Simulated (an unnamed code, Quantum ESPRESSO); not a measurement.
# Quantum ESPRESSO and the unnamed code on the carriers of Na3SF (invented, antiperovskite type), part 2 of 4

Aim: do two plane-wave programs agree on the gap, masses and deformation potentials of Na3SF (invented, antiperovskite type)?

Quantum ESPRESSO 7.5 and the unnamed code; DFT PBEsol, scalar-relativistic, plane waves, GBRV ultrasoft pseudopotentials (the session's first sound run).

So far, gap on the ground-state mesh (eV): step 2 (ground state, Quantum ESPRESSO) 2.64.

### 3. Bands over the whole zone, Quantum ESPRESSO

A mesh of 10×10×10 points at fixed density shows where the extrema lie and feeds the interpolation.

nscf.in reads:

```
&control
  verbosity = 'high'
   calculation = 'nscf'
   prefix = 'x'
   outdir = './tmp'
   pseudo_dir = './pseudo'
/
&system
  nbnd = 31
   ibrav = 0
   nat = 5
   ntyp = 3
   ecutwfc = 45.0
   ecutrho = 270.0
   occupations = 'fixed'
/
&electrons
  diago_full_acc = .true.
  diago_thr_init = 1.0d-9
   conv_thr = 1.0d-12
   mixing_beta = 0.7
   electron_maxstep = 100
/
ATOMIC_SPECIES
 F      18.9984  F.upf
 S      32.0600  S.upf
 Na     22.9898  Na.upf
CELL_PARAMETERS angstrom
     5.143499775    0.000000000    0.000000000
     0.000000000    5.143499775    0.000000000
     0.000000000    0.000000000    5.143499775
ATOMIC_POSITIONS crystal
 F      0.000000000   0.000000000   0.000000000
 S      0.500000000   0.500000000   0.500000000
 Na     0.500000000   0.500000000   0.000000000
 Na     0.500000000   0.000000000   0.500000000
 Na     0.000000000   0.500000000   0.500000000
K_POINTS automatic
 10 10 10 0 0 0
```

Run with:

```console
> OMP_NUM_THREADS=1 mpirun -n 4 pw.x -nk 4 -in nscf.in > nscf.out
```

Output:

```text
[banner, memory and clock lines left out]
Program PWSCF v.7.5

     Atomic positions and unit cell read from directory:
     ./tmp/x.save/

     Message from routine setup:
     using ibrav=0 with symmetry is DISCOURAGED, use correct ibrav instead

     G-vector sticks info

     bravais-lattice index     =            0
     lattice parameter (alat)  =       9.7198  a.u.
     unit-cell volume          =     918.2750 (a.u.)^3
     number of atoms/cell      =            5
     number of atomic types    =            3
     number of electrons       =        40.00
     number of Kohn-Sham states=           31
     kinetic-energy cutoff     =      45.0000  Ry
     charge density cutoff     =     270.0000  Ry
     Exchange-correlation= SLA  PW   PSX  PSC
                           (   1   4  10   8   0   0   0)

     celldm(1)=   9.719806  celldm(2)=   0.000000  celldm(3)=   0.000000
     celldm(4)=   0.000000  celldm(5)=   0.000000  celldm(6)=   0.000000

     crystal axes: (cart. coord. in units of alat)
               a(1) = (   1.000000   0.000000   0.000000 )
               a(2) = (   0.000000   1.000000   0.000000 )
               a(3) = (   0.000000   0.000000   1.000000 )

     reciprocal axes: (cart. coord. in units 2 pi/alat)
               b(1) = (  1.000000  0.000000  0.000000 )
               b(2) = (  0.000000  1.000000  0.000000 )
               b(3) = (  0.000000  0.000000  1.000000 )

     PseudoPot. # 1 for F  read from file:
     ./pseudo/F.upf
     Pseudo is Ultrasoft, Zval =  7.0
     Using radial grid of  799 points,  4 beta functions with:
                l(1) =   0
                l(2) =   0
                l(3) =   1
                l(4) =   1
     Q(r) pseudized with  8 coefficients,  rinner =    0.950   0.950   0.950

     PseudoPot. # 2 for S  read from file:
     ./pseudo/S.upf
     Pseudo is Ultrasoft + core correction, Zval =  6.0
     Using radial grid of  907 points,  6 beta functions with:
                l(1) =   0
                l(2) =   0
                l(3) =   1
                l(4) =   1
                l(5) =   2
                l(6) =   2
     Q(r) pseudized with  8 coefficients,  rinner =    1.300   1.300   1.300
                                                       1.300   1.300

     PseudoPot. # 3 for Na read from file:
     ./pseudo/Na.upf
     Pseudo is Ultrasoft, Zval =  9.0
     Using radial grid of  819 points,  5 beta functions with:
                l(1) =   0
                l(2) =   0
                l(3) =   1
                l(4) =   1
                l(5) =   2
     Q(r) pseudized with  8 coefficients,  rinner =    1.250   1.250   1.250
                                                       1.250   1.250

     atomic species   valence    mass     pseudopotential
     F                 7.00    18.99840     F ( 1.00)
     S                 6.00    32.06000     S ( 1.00)
     Na                9.00    22.98980     Na( 1.00)

     48 Sym. Ops., with inversion, found

   Cartesian axes

     site n.     atom                  positions (alat units)
         1        F      tau(   1) = (   0.0000000   0.0000000   0.0000000  )
         2        S      tau(   2) = (   0.5000000   0.5000000   0.5000000  )
         3        Na     tau(   3) = (   0.5000000   0.5000000   0.0000000  )
         4        Na     tau(   4) = (   0.5000000   0.0000000   0.5000000  )
         5        Na     tau(   5) = (   0.0000000   0.5000000   0.5000000  )

   Crystallographic axes

     site n.     atom                  positions (cryst. coord.)
         1        F      tau(   1) = (  0.0000000  0.0000000  0.0000000  )
         2        S      tau(   2) = (  0.5000000  0.5000000  0.5000000  )
         3        Na     tau(   3) = (  0.5000000  0.5000000  0.0000000  )
         4        Na     tau(   4) = (  0.5000000  0.0000000  0.5000000  )
         5        Na     tau(   5) = (  0.0000000  0.5000000  0.5000000  )

     number of k points=    56
                       cart. coord. in units 2pi/alat
        k(    1) = (   0.0000000   0.0000000   0.0000000), wk =   0.0020000
        k(    2) = (   0.0000000   0.0000000   0.1000000), wk =   0.0120000
        k(    3) = (   0.0000000   0.0000000   0.2000000), wk =   0.0120000
        k(    4) = (   0.0000000   0.0000000   0.3000000), wk =   0.0120000
        k(    5) = (   0.0000000   0.0000000   0.4000000), wk =   0.0120000
        k(    6) = (   0.0000000   0.0000000  -0.5000000), wk =   0.0060000
        [...]

                       cryst. coord.
        k(    1) = (   0.0000000   0.0000000   0.0000000), wk =   0.0020000
        k(    2) = (   0.0000000   0.0000000   0.1000000), wk =   0.0120000
        k(    3) = (   0.0000000   0.0000000   0.2000000), wk =   0.0120000
        k(    4) = (   0.0000000   0.0000000   0.3000000), wk =   0.0120000
        k(    5) = (   0.0000000   0.0000000   0.4000000), wk =   0.0120000
        k(    6) = (   0.0000000   0.0000000  -0.5000000), wk =   0.0060000
        [...]

     Dense  grid:    68891 G-vectors     FFT dimensions: (  54,  54,  54)

     Smooth grid:    37529 G-vectors     FFT dimensions: (  45,  45,  45)

     The potential is recalculated from file :
     ./tmp/x.save/charge-density

     Starting wfcs are   23 randomized atomic wfcs +    8 random wfcs

     Band Structure Calculation
     Davidson diagonalization with overlap

     Computing kpt #:     1  of    14 on this pool

     Computing kpt #:     2  of    14 on this pool

     Computing kpt #:     3  of    14 on this pool

     Computing kpt #:     4  of    14 on this pool

     Computing kpt #:     5  of    14 on this pool

     Computing kpt #:     6  of    14 on this pool

     Computing kpt #:     7  of    14 on this pool

     Computing kpt #:     8  of    14 on this pool

     Computing kpt #:     9  of    14 on this pool

     Computing kpt #:    10  of    14 on this pool
     c_bands:  1 eigenvalues not converged

     Computing kpt #:    11  of    14 on this pool

     Computing kpt #:    12  of    14 on this pool

     Computing kpt #:    13  of    14 on this pool

     Computing kpt #:    14  of    14 on this pool

     ethr =  1.00E-09,  avg # of iterations = 39.4

     End of band structure calculation

          k = 0.0000 0.0000 0.0000 (  4697 PWs)   bands (ev):

   -50.4049 -50.4018 -50.4018 -22.5273 -22.5273 -22.5273 -22.5172 -22.5172
   -22.5172 -22.4531 -22.4531 -22.4531 -18.8319 -10.3191  -0.8717  -0.8717
    -0.8717  -0.4093  -0.4093  -0.4093   2.2281   5.8432   5.8432   8.4435
     8.4435   8.4435   8.4712   8.4712   8.4712  10.9970  10.9970

          k = 0.0000 0.0000 0.1000 (  4689 PWs)   bands (ev):

   -50.4048 -50.4019 -50.4018 -22.5269 -22.5269 -22.5269 -22.5173 -22.5173
   -22.5172 -22.4539 -22.4533 -22.4533 -18.8318 -10.3115  -0.9045  -0.8598
    -0.8598  -0.4705  -0.4196  -0.4196   2.3517   5.8327   5.9012   8.0029
     8.0029   8.4211   8.4723   8.8416   8.8416  10.2442  11.2019

          k = 0.0000 0.0000 0.2000 (  4701 PWs)   bands (ev):

   -50.4046 -50.4020 -50.4018 -22.5260 -22.5260 -22.5259 -22.5177 -22.5177
   -22.5173 -22.4562 -22.4538 -22.4538 -18.8316 -10.2915  -1.0048  -0.8252
    -0.8252  -0.5947  -0.4499  -0.4499   2.6781   5.7203   6.0746   7.5788
     7.5788   8.4368   8.5524   9.0828   9.0828   9.3790  11.7252

          k = 0.0000 0.0000 0.3000 (  4685 PWs)   bands (ev):

   -50.4043 -50.4023 -50.4018 -22.5246 -22.5246 -22.5246 -22.5184 -22.5184
   -22.5174 -22.4592 -22.4545 -22.4545 -18.8313 -10.2665  -1.1507  -0.7717
    -0.7717  -0.6957  -0.4982  -0.4982   3.1291   5.3972   6.3615   7.2471
     7.2471   8.5866   8.6618   8.7413   9.2041   9.2041  11.9529

     [... levels at further points cut ...]
          k =-0.5000-0.5000-0.5000 (  4680 PWs)   bands (ev):

   -50.4028 -50.4028 -50.4028 -22.5333 -22.5333 -22.5333 -22.5123 -22.5068
   -22.5068 -22.5068 -22.4374 -22.4374 -18.8299 -10.0778  -1.1527  -1.1527
    -1.1527  -0.7255  -0.7255  -0.7255   5.0601   5.0601   5.0601   7.5583
     7.5583   7.5583   7.6244   9.1014  10.9092  10.9092  12.9186

     highest occupied, lowest unoccupied level (ev):    -0.4093    2.2281

     XML data file, pseudopotentials, collected wavefunctions
```

Numbers from this step:

| Property | Result |
| --- | --- |
| gap on the band mesh | 2.637 eV |

### 4. Effective masses, Quantum ESPRESSO

The curvature is taken from levels at small steps around each extremum, in 13 directions and at two step lengths.

bands.in, as its differences from nscf.in of step 3:

```diff
@@ -2,3 +2,3 @@
   verbosity = 'high'
-   calculation = 'nscf'
+   calculation = 'bands'
    prefix = 'x'
@@ -37,3 +37,12 @@
  Na     0.000000000   0.500000000   0.500000000
-K_POINTS automatic
- 10 10 10 0 0 0
+K_POINTS crystal
+ 106
+   0.000000000  0.000000000  0.000000000 1
+   0.006548907  0.000000000  0.000000000 1
+   0.000000000  0.006548907  0.000000000 1
+   0.000000000  0.000000000  0.006548907 1
+   0.004630777  0.004630777  0.000000000 1
+   0.004630777 -0.004630777  0.000000000 1
+   0.004630777  0.000000000  0.004630777 1
+   0.004630777  0.000000000 -0.004630777 1
+      [... 98 more points cut here ...]
```

Run with:

```console
> OMP_NUM_THREADS=1 mpirun -n 4 pw.x -nk 4 -in bands.in > bands.out
```

Output:

```text
[banner, memory and clock lines left out]
Program PWSCF v.7.5

     Atomic positions and unit cell read from directory:
     ./tmp/x.save/

     Message from routine setup:
     using ibrav=0 with symmetry is DISCOURAGED, use correct ibrav instead

     G-vector sticks info

     bravais-lattice index     =            0
     lattice parameter (alat)  =       9.7198  a.u.
     unit-cell volume          =     918.2750 (a.u.)^3
     number of atoms/cell      =            5
     number of atomic types    =            3
     number of electrons       =        40.00
     number of Kohn-Sham states=           31
     kinetic-energy cutoff     =      45.0000  Ry
     charge density cutoff     =     270.0000  Ry
     Exchange-correlation= SLA  PW   PSX  PSC
                           (   1   4  10   8   0   0   0)

     celldm(1)=   9.719806  celldm(2)=   0.000000  celldm(3)=   0.000000
     celldm(4)=   0.000000  celldm(5)=   0.000000  celldm(6)=   0.000000

     crystal axes: (cart. coord. in units of alat)
               a(1) = (   1.000000   0.000000   0.000000 )
               a(2) = (   0.000000   1.000000   0.000000 )
               a(3) = (   0.000000   0.000000   1.000000 )

     reciprocal axes: (cart. coord. in units 2 pi/alat)
               b(1) = (  1.000000  0.000000  0.000000 )
               b(2) = (  0.000000  1.000000  0.000000 )
               b(3) = (  0.000000  0.000000  1.000000 )

     PseudoPot. # 1 for F  read from file:
     ./pseudo/F.upf
     Pseudo is Ultrasoft, Zval =  7.0
     Using radial grid of  799 points,  4 beta functions with:
                l(1) =   0
                l(2) =   0
                l(3) =   1
                l(4) =   1
     Q(r) pseudized with  8 coefficients,  rinner =    0.950   0.950   0.950

     PseudoPot. # 2 for S  read from file:
     ./pseudo/S.upf
     Pseudo is Ultrasoft + core correction, Zval =  6.0
     Using radial grid of  907 points,  6 beta functions with:
                l(1) =   0
                l(2) =   0
                l(3) =   1
                l(4) =   1
                l(5) =   2
                l(6) =   2
     Q(r) pseudized with  8 coefficients,  rinner =    1.300   1.300   1.300
                                                       1.300   1.300

     PseudoPot. # 3 for Na read from file:
     ./pseudo/Na.upf
     Pseudo is Ultrasoft, Zval =  9.0
     Using radial grid of  819 points,  5 beta functions with:
                l(1) =   0
                l(2) =   0
                l(3) =   1
                l(4) =   1
                l(5) =   2
     Q(r) pseudized with  8 coefficients,  rinner =    1.250   1.250   1.250
                                                       1.250   1.250

     atomic species   valence    mass     pseudopotential
     F                 7.00    18.99840     F ( 1.00)
     S                 6.00    32.06000     S ( 1.00)
     Na                9.00    22.98980     Na( 1.00)

     48 Sym. Ops., with inversion, found

   Cartesian axes

     site n.     atom                  positions (alat units)
         1        F      tau(   1) = (   0.0000000   0.0000000   0.0000000  )
         2        S      tau(   2) = (   0.5000000   0.5000000   0.5000000  )
         3        Na     tau(   3) = (   0.5000000   0.5000000   0.0000000  )
         4        Na     tau(   4) = (   0.5000000   0.0000000   0.5000000  )
         5        Na     tau(   5) = (   0.0000000   0.5000000   0.5000000  )

   Crystallographic axes

     site n.     atom                  positions (cryst. coord.)
         1        F      tau(   1) = (  0.0000000  0.0000000  0.0000000  )
         2        S      tau(   2) = (  0.5000000  0.5000000  0.5000000  )
         3        Na     tau(   3) = (  0.5000000  0.5000000  0.0000000  )
         4        Na     tau(   4) = (  0.5000000  0.0000000  0.5000000  )
         5        Na     tau(   5) = (  0.0000000  0.5000000  0.5000000  )

     number of k points=   106
                       cart. coord. in units 2pi/alat
        k(    1) = (   0.0000000   0.0000000   0.0000000), wk =   0.0188679
        k(    2) = (   0.0065489   0.0000000   0.0000000), wk =   0.0188679
        k(    3) = (   0.0000000   0.0065489   0.0000000), wk =   0.0188679
        k(    4) = (   0.0000000   0.0000000   0.0065489), wk =   0.0188679
        k(    5) = (   0.0046308   0.0046308   0.0000000), wk =   0.0188679
        k(    6) = (   0.0046308  -0.0046308   0.0000000), wk =   0.0188679
        [...]

                       cryst. coord.
        k(    1) = (   0.0000000   0.0000000   0.0000000), wk =   0.0188679
        k(    2) = (   0.0065489   0.0000000   0.0000000), wk =   0.0188679
        k(    3) = (   0.0000000   0.0065489   0.0000000), wk =   0.0188679
        k(    4) = (   0.0000000   0.0000000   0.0065489), wk =   0.0188679
        k(    5) = (   0.0046308   0.0046308   0.0000000), wk =   0.0188679
        k(    6) = (   0.0046308  -0.0046308   0.0000000), wk =   0.0188679
        [...]

     Dense  grid:    68891 G-vectors     FFT dimensions: (  54,  54,  54)

     Smooth grid:    37529 G-vectors     FFT dimensions: (  45,  45,  45)

     The potential is recalculated from file :
     ./tmp/x.save/charge-density

     Starting wfcs are   23 randomized atomic wfcs +    8 random wfcs

     Band Structure Calculation
     Davidson diagonalization with overlap

     Computing kpt #:     1  of    27 on this pool

     Computing kpt #:     2  of    27 on this pool

     Computing kpt #:     3  of    27 on this pool

     Computing kpt #:     4  of    27 on this pool

     Computing kpt #:     5  of    27 on this pool

     Computing kpt #:     6  of    27 on this pool

     Computing kpt #:     7  of    27 on this pool
     c_bands:  2 eigenvalues not converged

     Computing kpt #:     8  of    27 on this pool

     Computing kpt #:     9  of    27 on this pool

     Computing kpt #:    10  of    27 on this pool

     Computing kpt #:    11  of    27 on this pool

     Computing kpt #:    12  of    27 on this pool

     Computing kpt #:    13  of    27 on this pool

     Computing kpt #:    14  of    27 on this pool

     Computing kpt #:    15  of    27 on this pool

     Computing kpt #:    16  of    27 on this pool

[...]
Computing kpt #:    20  of    27 on this pool

     Computing kpt #:    21  of    27 on this pool

     Computing kpt #:    22  of    27 on this pool

     Computing kpt #:    23  of    27 on this pool

     Computing kpt #:    24  of    27 on this pool

     Computing kpt #:    25  of    27 on this pool

     Computing kpt #:    26  of    27 on this pool

     Computing kpt #:    27  of    27 on this pool

     ethr =  1.00E-09,  avg # of iterations = 64.1

     End of band structure calculation

          k = 0.0000 0.0000 0.0000 (  4697 PWs)   bands (ev):

   -50.4049 -50.4018 -50.4018 -22.5273 -22.5273 -22.5273 -22.5172 -22.5172
   -22.5172 -22.4531 -22.4531 -22.4531 -18.8319 -10.3191  -0.8717  -0.8717
    -0.8717  -0.4093  -0.4093  -0.4093   2.2281   5.8432   5.8432   8.4435
     8.4435   8.4435   8.4712   8.4712   8.4712  10.9970  10.9970

          k = 0.0065 0.0000 0.0000 (  4697 PWs)   bands (ev):

   -50.4049 -50.4018 -50.4018 -22.5273 -22.5273 -22.5273 -22.5172 -22.5172
   -22.5172 -22.4531 -22.4531 -22.4531 -18.8319 -10.3191  -0.8719  -0.8717
    -0.8717  -0.4096  -0.4093  -0.4093   2.2287   5.8432   5.8434   8.4254
     8.4254   8.4436   8.4709   8.4890   8.4890  10.9879  10.9979

          k = 0.0000 0.0065 0.0000 (  4697 PWs)   bands (ev):

   -50.4049 -50.4018 -50.4018 -22.5273 -22.5273 -22.5273 -22.5172 -22.5172
   -22.5172 -22.4531 -22.4531 -22.4531 -18.8319 -10.3191  -0.8719  -0.8717
    -0.8717  -0.4096  -0.4093  -0.4093   2.2287   5.8432   5.8434   8.4254
     8.4254   8.4436   8.4709   8.4890   8.4890  10.9879  10.9979

          k = 0.0000 0.0000 0.0065 (  4697 PWs)   bands (ev):

   -50.4049 -50.4018 -50.4018 -22.5273 -22.5273 -22.5273 -22.5172 -22.5172
   -22.5172 -22.4531 -22.4531 -22.4531 -18.8319 -10.3191  -0.8719  -0.8717
    -0.8717  -0.4096  -0.4093  -0.4093   2.2287   5.8432   5.8434   8.4254
     8.4254   8.4436   8.4709   8.4890   8.4890  10.9879  10.9979

     [... levels at further points cut ...]
          k = 0.0142-0.0142-0.0142 (  4701 PWs)   bands (ev):

   -50.4049 -50.4018 -50.4018 -22.5273 -22.5272 -22.5272 -22.5172 -22.5172
   -22.5172 -22.4532 -22.4530 -22.4530 -18.8319 -10.3186  -0.8726  -0.8726
    -0.8705  -0.4136  -0.4098  -0.4098   2.2358   5.8448   5.8448   8.3313
     8.3912   8.3912   8.5205   8.5205   8.5783  10.9497  10.9497

     XML data file, pseudopotentials, collected wavefunctions
```

Numbers from this step:

| Item | Value |
| --- | --- |
| gap | 2.637 eV |
| least direct gap at the extrema | 2.637 eV |

Principal masses from central differences at 0.008 and 0.03 1/Å; none where several bands meet, where no mass tensor could be fitted or where the gap at the point is too small for a parabola; 0.04 and 0.08 1/Å away from Γ, extrapolated to zero step, since the plane-wave count jumps with k. Band extrema:

```tsv
band	point	k1	k2	k3	valleys in the zone	degeneracy	E - E_VBM (eV)	direct gap there (eV)	m1 (m_e)	m2 (m_e)	m3 (m_e)	DOS mass of one valley (m_e)	conductivity mass (m_e)	non-parabolicity (1/eV)
conduction	Γ	0	0	0	1	1	2.637	2.637	0.443	0.443	0.443	0.443	0.443	-
valence	Γ	0	0	0	1	3	0	2.637	-	-	-	-	-	-
```

Cartesian directions of the cell. Directional masses, by row:

```tsv
band	point	branch from the edge	offset from the edge (eV)	m along 100 (m_e)	m along 010 (m_e)	m along 001 (m_e)	m along 110 (m_e)	m along 101 (m_e)	m along 011 (m_e)	m along 111 (m_e)
conduction	Γ	1	0	0.443	0.443	0.443	0.443	0.443	0.443	0.443
valence	Γ	1	0	5.48	5.48	5.48	8.09	8.09	8.09	6.98
valence	Γ	2	0	5.48	5.48	5.48	5.49	5.49	5.49	6.98
valence	Γ	3	0	0.844	0.844	0.844	0.803	0.803	0.803	0.791
```

The refined gap is 2.637 eV, within a few meV of the value on the ground-state mesh. The valence top is threefold here, which spin–orbit coupling would split.

(Continued in part 3 of 4.)

[Launcher and loader lines and one remark on files are left out of these logs.]

[Logs are printed without paths, hosts, clocks, repeated set-up lines and the standing remarks that a program may print on its own settings, such as how far it seeks lower states.]

[Hosts, paths, dates, database ids (printed as entryN), source tags and the programs' standing remarks are cut or masked in the printed files.]
